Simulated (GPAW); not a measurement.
## Near-edge structure at the Ti L₃ edge of Ti3InC (Pm-3m)

Aim: the near-edge shape at the Ti L₃ edge of Ti3InC (Pm-3m), and what the core hole does to it.

Program: GPAW 26.7.0. Level of theory: X-ray absorption from dipole matrix elements to empty bands, plane-wave PAW LDA. Results are calculated unless marked as measured.

## 1. The starting structure

It takes space group Pm-3m (No. 221, cubic). Conventional cell: a = 4.236 Å, b = 4.236 Å, c = 4.236 Å, α = 90.00°, β = 90.00°, γ = 90.00°. Nearest to In lie 12 Ti at 2.99 Å. Nearest to Ti lie 2 C at 2.12 Å and 4 In at 2.99 Å and 8 Ti at 2.99 Å. Nearest to C lie 6 Ti at 2.12 Å. Farther neighbours are not listed.

As a file:

```
In Ti C
1.0
     4.23556    0.00000    0.00000
     0.00000    4.23556    0.00000
     0.00000    0.00000    4.23556
In Ti C
1 3 1
Direct
  0.00000 0.00000 0.00000
  0.00000 0.50000 0.50000
  0.50000 0.00000 0.50000
  0.50000 0.50000 0.00000
  0.50000 0.50000 0.50000
```

## 2. The field without a hole

A plain self-consistent run shows whether there is a gap, which decides the set-up of the core-hole run.

Contents of scf.py:

```python
import numpy as np
from ase import Atoms
from ase.parallel import parprint, paropen
from gpaw import GPAW, PW, FermiDirac, Mixer, MixerDif, setup_paths
from gpaw.test import gen
setup_paths.insert(0, '.')
gen('Ti', name='nch2p', xcname='LDA', corehole=(2, 1, 0), write_xml=True)
from gpaw.mpi import world
world.barrier()

atoms = Atoms('InTi3C',
    cell=[[4.23556108, 0, 0],
     [0, 4.23556108, 0],
     [0, 0, 4.23556108]],
    scaled_positions=[[0, 0, 0],
     [0, 0.5, 0.5],
     [0.5, 0, 0.5],
     [0.5, 0.5, 0],
     [0.5, 0.5, 0.5]],
    pbc=True)
atoms.calc = calc = GPAW(legacy_gpaw=True, mode=PW(430, force_complex_dtype=True), xc='LDA', setups={1: 'nch2p'},
    kpts={'size': (6, 6, 6), 'gamma': True}, occupations=FermiDirac(0.05),
    charge=0, mixer=Mixer(0.1, 5, 50), maxiter=150,
    convergence={'density': 0.0001, 'eigenstates': 1e-6}, txt='scf.txt')
energy = atoms.get_potential_energy() + calc.get_reference_energy()
ef = calc.get_fermi_level()
out = dict(energy=energy, fermi=ef, forces=atoms.get_forces().tolist())
parprint(f'all-electron energy {energy:.4f} eV, Fermi level {ef:.4f} eV')
ev = np.array([[calc.get_eigenvalues(k, s) for k in range(len(calc.get_ibz_k_points()))] for s in range(calc.get_number_of_spins())])
out['homo'], out['lumo'], out['counts'] = ev[ev < ef].max(), ev[ev > ef].min(), sorted(set((ev < ef).sum((0, 2)).tolist()))
out['filled'] = (ev[:, 0] < ef).sum(1).tolist()
import json
with paropen('out.json', 'w') as f:
    json.dump(out, f)
```

Command:

```bash
$ OMP_NUM_THREADS=1 mpirun -n 4 gpaw python scf.py
```

Numbers of over 12 decimals in the logs are rounded to 6 here.

The program printed:

```text
Input parameters:
  convergence: {density: 0.0001,
                eigenstates: 1e-06}
  kpts: {gamma: True,
         size: (6, 6, 6)}
  maxiter: 150
  mixer: {backend: pulay,
          beta: 0.1,
          method: separate,
          nmaxold: 5,
          weight: 50}
  mode: {ecut: 430.0,
         force_complex_dtype: True,
         name: pw}
  occupations: {fixmagmom: False,
                name: fermi-dirac,
                width: 0.05}
  setups: {1: nch2p}

Initialize ...

[... PAW data sets ...]

Reference energy: -230374.940131  # eV

Spin-paired calculation

[... convergence settings ...]
Symmetries present (total): 16
  [... symmetry matrices ...]

216 k-points: 6 x 6 x 6 Monkhorst-Pack grid + [1/12,1/12,1/12]
40 k-points in the irreducible part of the Brillouin zone
       k-points in crystal coordinates                weights
   0:     0.00000000    0.00000000    0.00000000          1/216
   1:     0.00000000    0.16666667    0.00000000          4/216
   2:     0.00000000    0.16666667    0.16666667          4/216
   3:     0.00000000    0.33333333    0.00000000          4/216
   4:     0.00000000    0.33333333    0.16666667          8/216
   5:     0.00000000    0.33333333    0.33333333          4/216
   6:     0.00000000    0.50000000    0.00000000          2/216
   7:     0.00000000    0.50000000    0.16666667          4/216
   8:     0.00000000    0.50000000    0.33333333          4/216
   9:     0.00000000    0.50000000    0.50000000          1/216
          ...
  39:     0.50000000    0.50000000    0.50000000          1/216

Wave functions: Plane wave expansion
  Cutoff energy: 430.000 eV
  Number of coefficients (min, max): 1514, 1568
  Pulay-stress correction: 0.000000 eV/Ang^3 (de/decut=0.000000)
  Using FFTW library
  Wavefunction extrapolation:
    Improved wavefunction reuse through dual PAW basis

Occupation numbers: Fermi-Dirac:
  width: 0.0500  # eV

Eigensolver
   Davidson(niter=2)

Densities:
  Coarse grid: 21*21*21 grid
  Fine grid: 42*42*42 grid
  Total Charge: 0.000000

Density mixing:
  Method: separate
  Backend: pulay
  Linear mixing parameter: 0.1
  old densities: 5
  Width of damping distribution: 1.1
  Damping of long wavelength oscillations: 50

[... Hamiltonian set-up ...]
Number of atoms: 5
Number of atomic orbitals: 52
Number of bands in calculation: 36
Number of valence electrons: 53
Bands to converge: occupied

... initialized

Initializing position-dependent things.

Density initialized from atomic densities
Creating initial wave functions:
  36 bands from LCAO basis set

Positions:
   0 In     0.000000    0.000000    0.000000    ( 0.0000,  0.0000,  0.0000)
   1 Ti     0.000000    2.117781    2.117781    ( 0.0000,  0.0000,  0.0000)
   2 Ti     2.117781    0.000000    2.117781    ( 0.0000,  0.0000,  0.0000)
   3 Ti     2.117781    2.117781    0.000000    ( 0.0000,  0.0000,  0.0000)
   4 C      2.117781    2.117781    2.117781    ( 0.0000,  0.0000,  0.0000)

Unit cell:
           periodic     x           y           z      points  spacing
  1. axis:    yes    4.235561    0.000000    0.000000    21     0.2017
  2. axis:    yes    0.000000    4.235561    0.000000    21     0.2017
  3. axis:    yes    0.000000    0.000000    4.235561    21     0.2017

  Lengths:   4.235561   4.235561   4.235561
  Angles:   90.000000  90.000000  90.000000

Effective grid spacing dv^(1/3) = 0.2017

iter:   1   -43.128293
iter:   2   -40.665420   -0.77  -1.24
iter:   3   -38.896205   +0.01  -1.34
iter:   4   -38.925134   -1.32  -1.68
iter:   5   -38.974742   -2.23  -1.71
iter:   6   -38.934727   -1.30  -1.78
iter:   7   -38.899489   -2.28  -2.34
iter:   8   -38.892663   -3.32  -2.42
iter:   9   -38.892075c  -3.71  -3.17
iter:  10   -38.891938c  -4.40  -3.23
iter:  11   -38.891867c  -4.08  -3.31
iter:  12   -38.891868c  -5.16  -3.85
iter:  13   -38.891786c  -5.15  -4.00c
iter:  14   -38.891775c  -5.80  -4.16c
iter:  15   -38.891753c  -5.76  -4.26c
iter:  16   -38.891742c  -5.96  -4.31c
iter:  17   -38.891750c  -6.56c -4.25c

Converged after 17 iterations.

Dipole moment: (-0.000000, -0.000000, -0.000000) |e|*Ang

Energy contributions relative to reference atoms: (reference = -230374.940131)

Kinetic:        +32.683338
Potential:      -31.951734
External:        +0.000000
XC:             -39.862246
Entropy (-ST):   -0.028782
Local:           +0.253283
SIC:             +0.000000
--------------------------
Free energy:    -38.906141
Extrapolated:   -38.891750

Showing only first 2 kpts
 Kpt  Band  Eigenvalues  Occupancy
  0    24      7.74903    2.00000
  0    25      7.74903    2.00000
  0    26      7.74903    2.00000
  0    27     10.46201    0.00000

  1    24      7.73716    2.00000
  1    25      7.80867    2.00000
  1    26      7.86424    2.00000
  1    27      9.99820    0.00000

Fermi level: 9.07466

No gap
No difference between direct/indirect transitions

Forces in eV/Ang:
  0 In    0.00000    0.00000    0.00000
  1 Ti   -0.00000    0.00000    0.00000
  2 Ti   -0.00000    0.00000    0.00000
  3 Ti    0.00000    0.00000    0.00000
  4 C    -0.00000    0.00000    0.00000
Scalar-relativistic atomic LDA calculation for Ti (Titanium, Z=22)
Core hole in 2p state (2p occupation: 6.0)
600 radial gridpoints.
|------------------------------------------------|
|------------------------------------------------|
[... the atom generator's iteration count ...]

Energy contributions:
-------------------------
Kinetic:     +858.169401
XC:           -40.035523
Potential:  -1669.760805
-------------------------
Total:       -851.626927

state      eigenvalue         ekin         rmax
-----------------------------------------------
1s^2.0 :  -178.412898   235.142209        0.046
2s^2.0 :   -19.674824    40.676506        0.270
2p^6.0 :   -16.315972    39.591103        0.219
3s^2.0 :    -2.287902     8.427789        0.869
3p^6.0 :    -1.425558     7.161594        0.900
3d^2.0 :    -0.164024     3.704740        0.977
4s^2.0 :    -0.168799     0.875365        2.882
4p^0.0 :    -0.056429     0.465286        3.811
-----------------------------------------------
(units: Bohr and Hartree)

Generating PAW setup
Kinetic energy of the core from tauc = 793.509929
Cutoffs:
rc(s)=2.400
rc(p)=2.000
rc(d)=2.000
rc(vbar)=1.800
rc(comp)=2.300
rc(nct)=2.400

Kinetic energy of the core states: 789.184048
Charge: 0.0
Core electrons: 10.0
Valence electrons: 12.0
Pseudo-core charge: 0.000001
Shape function alpha=1.890
Pseudo-electron charge 6.382666
state    eigenvalue         norm
--------------------------------
3s(2) :    -2.287902     0.302066
4s(2) :    -0.168799     0.990650
3p(6) :    -1.425558     0.436626
4p(0) :    -0.056429     0.981035
3d(2) :    -0.164024     0.588737
*d    :     0.835976
--------------------------------

Diagonalizing with gridspacing h=0.050

state   all-electron     PAW
-------------------------------
3s:      -2.287902    -2.288205
3p:      -1.425558    -1.426242
3d:      -0.164024    -0.164519
*f:                    0.065395
-------------------------------
all-electron energy -230413.8319 eV, Fermi level 9.0747 eV
```

The job ended after 13 s (4 MPI ranks of Intel Xeon Platinum 8488C (Sapphire Rapids), shared host; peak memory 0.21 GiB; 52 s of CPU time).

The mesh shows no gap, so the system is treated as a metal and the core electron is put at the Fermi level (neutral cell).

## 3. Spectrum without a core hole, Ti atom 2

This cheap baseline ignores the attraction of the hole: it shows the absorber's empty states as they are in the ground state. The data set with a hole of occupation 0 only carries the core orbital.

The absorber has 2 C at 2.12 Å (linear, site symmetry 4/mmm).

Contents of xas.py:

```python
import numpy as np
from ase import Atoms
from ase.parallel import parprint, paropen
from gpaw import GPAW, PW, FermiDirac, Mixer, MixerDif, setup_paths
from gpaw.test import gen
setup_paths.insert(0, '.')
gen('Ti', name='nch2p', xcname='LDA', corehole=(2, 1, 0), write_xml=True)
from gpaw.mpi import world
world.barrier()

atoms = Atoms('InTi3C',
    cell=[[4.23556108, 0, 0],
     [0, 4.23556108, 0],
     [0, 0, 4.23556108]],
    scaled_positions=[[0, 0, 0],
     [0, 0.5, 0.5],
     [0.5, 0, 0.5],
     [0.5, 0.5, 0],
     [0.5, 0.5, 0.5]],
    pbc=True)
atoms.calc = calc = GPAW(legacy_gpaw=True, mode=PW(430, force_complex_dtype=True), xc='LDA', setups={1: 'nch2p'},
    kpts={'size': (8, 8, 8), 'gamma': True}, occupations=FermiDirac(0.1),
    charge=0, mixer=Mixer(0.1, 5, 50), maxiter=150,
    convergence={'density': 0.0001, 'eigenstates': 1e-6}, txt='scf.txt')
energy = atoms.get_potential_energy() + calc.get_reference_energy()
ef = calc.get_fermi_level()
out = dict(energy=energy, fermi=ef, forces=atoms.get_forces().tolist())
parprint(f'all-electron energy {energy:.4f} eV, Fermi level {ef:.4f} eV')
ev = np.array([[calc.get_eigenvalues(k, s) for k in range(len(calc.get_ibz_k_points()))] for s in range(calc.get_number_of_spins())])
out['homo'], out['lumo'], out['counts'] = ev[ev < ef].max(), ev[ev > ef].min(), sorted(set((ev < ef).sum((0, 2)).tolist()))
out['filled'] = (ev[:, 0] < ef).sum(1).tolist()

from ase.units import Ha
from gpaw.xas import dipole_matrix_elements
nb = int(calc.get_number_of_electrons() / 2) + 63
top, nb = nb, nb + 8 + nb // 12
nscf = calc.fixed_density(kpts={'size': (7, 7, 7), 'gamma': True}, nbands=nb,
    convergence={'bands': top, 'eigenstates': 5e-3}, maxiter=60, txt='nscf.txt')
cell = atoms.cell.array
ops = [cell.T @ U.T @ np.linalg.inv(cell.T) for U in nscf.wfs.kd.symmetry.op_scc]
E = np.arange(-25, 34, 0.1)
fwhm = np.interp(E, [4, 25], [0.9, 3.5])
Y, X, zero, highest = 0, 0, 1e9, 1e9
for spin in range(nscf.get_number_of_spins()):
    wfs = nscf.wfs
    mine = wfs.bd.get_slice()  # this rank's bands
    A = dipole_matrix_elements(wfs.setups[1])
    eps = np.zeros((wfs.kd.nibzkpts, nb))
    d = np.zeros((3, A.shape[1], wfs.kd.nibzkpts, nb), complex)
    for kpt in wfs.kpt_u:
        if kpt.s == spin and 1 in kpt.P_ani:
            eps[kpt.k, mine] = kpt.eps_n * Ha
            d[:, :, kpt.k, mine] = (kpt.weight * wfs.nspins / 2) ** 0.5 * np.inner(A, kpt.P_ani[1])
    world.sum(eps)
    world.sum(d)
    T = np.einsum('amkn,bmkn->abkn', d, d.conj()).real
    T = sum(np.einsum('ai,ijkn,bj->abkn', R, T, R) for R in ops) / len(ops)
    empty = eps > ef
    zero, highest = min(zero, eps[empty].min()), min(highest, eps[:, top - 1].min())
    lines = [(eps, T, empty)] if spin == 0 else lines + [(eps, T, empty)]
for eps, T, empty in lines:
    f = np.einsum('aakn->akn', T).reshape(3, -1)
    x = eps.ravel() - zero
    w = np.interp(x, E, fwhm) / 2.35482
    g = np.exp(-0.5 * ((E[:, None] - x) / w) ** 2) / (w * (2 * np.pi) ** 0.5)
    Y = Y + (f * empty.ravel()) @ g.T
    X = X + (f * ~empty.ravel()) @ g.T
out.update(E=E.round(2).tolist(), xas=Y.tolist(), xes=X.tolist(), zero=zero, valid=highest - zero, nk=len(eps), nb=nb)
for i in range(0, len(E), 10):
    parprint(f'{E[i]:7.2f}', *(f'{v:10.3e}' for v in Y[:, i]))
import json
with paropen('out.json', 'w') as f:
    json.dump(out, f)
```

Command:

```bash
$ OMP_NUM_THREADS=1 mpirun -n 4 gpaw python xas.py
```

The program printed:

```text
Input parameters:
  convergence: {density: 0.0001,
                eigenstates: 1e-06}
  kpts: {gamma: True,
         size: (8, 8, 8)}
  maxiter: 150
  mixer: {backend: pulay,
          beta: 0.1,
          method: separate,
          nmaxold: 5,
          weight: 50}
  mode: {ecut: 430.0,
         force_complex_dtype: True,
         name: pw}
  occupations: {fixmagmom: False,
                name: fermi-dirac,
[...]
*d    :     0.835976
--------------------------------

Diagonalizing with gridspacing h=0.050

state   all-electron     PAW
-------------------------------
3s:      -2.287902    -2.288205
3p:      -1.425558    -1.426242
3d:      -0.164024    -0.164519
*f:                    0.065395
-------------------------------
all-electron energy -230413.8303 eV, Fermi level 9.0761 eV
[...]
32.00  2.508e-04  2.295e-04  2.295e-04
  33.00  2.253e-04  2.139e-04  2.139e-04
[key lines of the parts left out:]
Converged after 18 iterations.
Dipole moment: (-0.000000, -0.000000, 0.000000) |e|*Ang
Free energy:    -38.950256
Fermi level: 9.07605
```

Run time: 36 s. Hardware: 4 MPI ranks; peak memory 0.32 GiB; 2.4 min of CPU time.

The Ti L₃ spectrum, Ti atom 2, no core hole (energy from the lowest empty level; intensity scaled to a mean of 1 over the first 20 eV):

| E (eV) | intensity |
| --- | --- |
| -2.0 | 0.00 |
| -1.0 | 0.01 |
| 0.0 | 1.22 |
| 1.0 | 3.07 |
| 2.0 | 2.94 |
| 3.0 | 3.44 |
| 4.0 | 1.58 |
| 5.0 | 0.97 |
| 6.0 | 1.03 |
| 7.0 | 0.62 |
| 8.0 | 0.67 |
| 9.0 | 0.65 |
| 10.0 | 0.47 |
| 11.0 | 0.37 |
| 12.0 | 0.39 |
| 13.0 | 0.43 |
| 14.0 | 0.48 |
| 15.0 | 0.48 |
| 16.0 | 0.39 |
| 17.0 | 0.28 |
| 18.0 | 0.26 |
| 19.0 | 0.31 |
| 20.0 | 0.39 |
| 21.0 | 0.43 |
| 22.0 | 0.40 |
| 23.0 | 0.36 |
| 24.0 | 0.35 |
| 25.0 | 0.34 |
| 26.0 | 0.34 |
| 27.0 | 0.33 |
| 28.0 | 0.34 |
| 29.0 | 0.35 |
| 30.0 | 0.35 |
| 31.0 | 0.34 |
| 32.0 | 0.31 |

Main maxima below 30 eV (height): 1.6 eV (3.75), 3.1 eV (3.53), 5.7 eV (1.09), 8.4 eV (0.71), 14.6 eV (0.49) and 21.0 eV (0.43). At an L edge the dipole rule selects empty d (and weakly s) states on the absorber, and the strong line at the onset measures the empty part of its d band. 2p–3d multiplets, which reshape such L edges, aren't in a one-electron spectrum.

The same matrix elements for filled bands give the Ti L₃ emission of Ti atom 2 (ground-state approximation; energy from the lowest empty level, largest value 1):

| E (eV) | emission |
| --- | --- |
| -24.00 | 0.00 |
| -23.25 | 0.00 |
| -22.50 | 0.00 |
| -21.75 | 0.00 |
| -21.00 | 0.00 |
| -20.25 | 0.00 |
| -19.50 | 0.00 |
| -18.75 | 0.00 |
| -18.00 | 0.00 |
| -17.25 | 0.00 |
| -16.50 | 0.00 |
| -15.75 | 0.00 |
| -15.00 | 0.00 |
| -14.25 | 0.00 |
| -13.50 | 0.00 |
| -12.75 | 0.00 |
| -12.00 | 0.00 |
| -11.25 | 0.02 |
| -10.50 | 0.04 |
| -9.75 | 0.02 |
| -9.00 | 0.00 |
| -8.25 | 0.00 |
| -7.50 | 0.01 |
| -6.75 | 0.03 |
| -6.00 | 0.03 |
| -5.25 | 0.08 |
| -4.50 | 0.23 |
| -3.75 | 0.27 |
| -3.00 | 0.37 |
| -2.25 | 0.70 |
| -1.50 | 0.97 |
| -0.75 | 0.90 |
| 0.00 | 0.65 |
| 0.75 | 0.04 |
| 1.50 | 0.00 |
| 2.25 | 0.00 |
| 3.00 | 0.00 |

Emission maxima: -1.6 eV (1.00) and -0.4 eV (0.97).

## 4. Reference energy of the supercell

The photon energy needs a difference of total energies, so the cell and mesh of the coming hole run are first run without a hole.

scf.py, as its differences from that of step 2:

```diff
@@ -10,14 +10,19 @@
 
-atoms = Atoms('InTi3C',
-    cell=[[4.23556108, 0, 0],
-     [0, 4.23556108, 0],
-     [0, 0, 4.23556108]],
+atoms = Atoms('In2Ti6C2',
+    cell=[[4.23556108, 0, 4.23556108],
+     [0, 4.23556108, 4.23556108],
+     [-4.23556108, 0, 4.23556108]],
     scaled_positions=[[0, 0, 0],
+     [0.5, 0, 0.5],
+     [0, 0.5, 0],
+     [0.5, 0.5, 0.5],
+     [0.5, 0, 0],
+     [0, 0, 0.5],
      [0, 0.5, 0.5],
-     [0.5, 0, 0.5],
      [0.5, 0.5, 0],
-     [0.5, 0.5, 0.5]],
+     [0.25, 0.5, 0.75],
+     [0.75, 0.5, 0.25]],
     pbc=True)
-atoms.calc = calc = GPAW(legacy_gpaw=True, mode=PW(430, force_complex_dtype=True), xc='LDA', setups={1: 'nch2p'},
-    kpts={'size': (6, 6, 6), 'gamma': True}, occupations=FermiDirac(0.05),
+atoms.calc = calc = GPAW(legacy_gpaw=True, mode=PW(430, force_complex_dtype=True), xc='LDA', setups={2: 'nch2p'},
+    kpts={'size': (6, 6, 6), 'gamma': True}, occupations=FermiDirac(0.1),
     charge=0, mixer=Mixer(0.1, 5, 50), maxiter=150,
```

Command:

```bash
$ OMP_NUM_THREADS=1 mpirun -n 4 gpaw python scf.py
```

The program printed:

```text
Input parameters:
  convergence: {density: 0.0001,
                eigenstates: 1e-06}
  kpts: {gamma: True,
         size: (6, 6, 6)}
  maxiter: 150
  mixer: {backend: pulay,
          beta: 0.1,
          method: separate,
          nmaxold: 5,
          weight: 50}
  mode: {ecut: 430.0,
         force_complex_dtype: True,
         name: pw}
  occupations: {fixmagmom: False,
                name: fermi-dirac,
[...]
4s(2) :    -0.168799     0.990650
3p(6) :    -1.425558     0.436626
4p(0) :    -0.056429     0.981035
3d(2) :    -0.164024     0.588737
*d    :     0.835976
--------------------------------

Diagonalizing with gridspacing h=0.050

state   all-electron     PAW
-------------------------------
3s:      -2.287902    -2.288205
3p:      -1.425558    -1.426242
3d:      -0.164024    -0.164519
*f:                    0.065395
-------------------------------
all-electron energy -460827.6625 eV, Fermi level 9.0733 eV
[key lines of the parts left out:]
Converged after 29 iterations.
Dipole moment: (-0.000000, -0.000000, -0.000000) |e|*Ang
Free energy:    -77.901876
Fermi level: 9.07328
```

Wall time 90 s (4 MPI ranks); peak memory 0.32 GiB; 6 min of CPU time.

Reference energy: -460827.662 eV with the cores included.

[end of part 1 of 3]

[Banner, clock and machine lines of the logs are left out without a mark of their own.]

[Logs are printed without paths, hosts, clocks, repeated set-up lines and the standing remarks that a program may print on its own settings, such as how far it seeks lower states.]

[Hosts, paths, dates, database ids (printed as entryN), source tags and the programs' standing remarks are cut or masked in the printed files.]

[Lists of maxima count a maximum above −3 eV only where it reaches 4 % of the highest in the window and stands out from its surroundings by 2 % of it (1.5 % where it reaches 55 %); shoulders and weaker maxima are passed over, and of the rest the first, up to two pre-edge ones and the few strongest are named.]
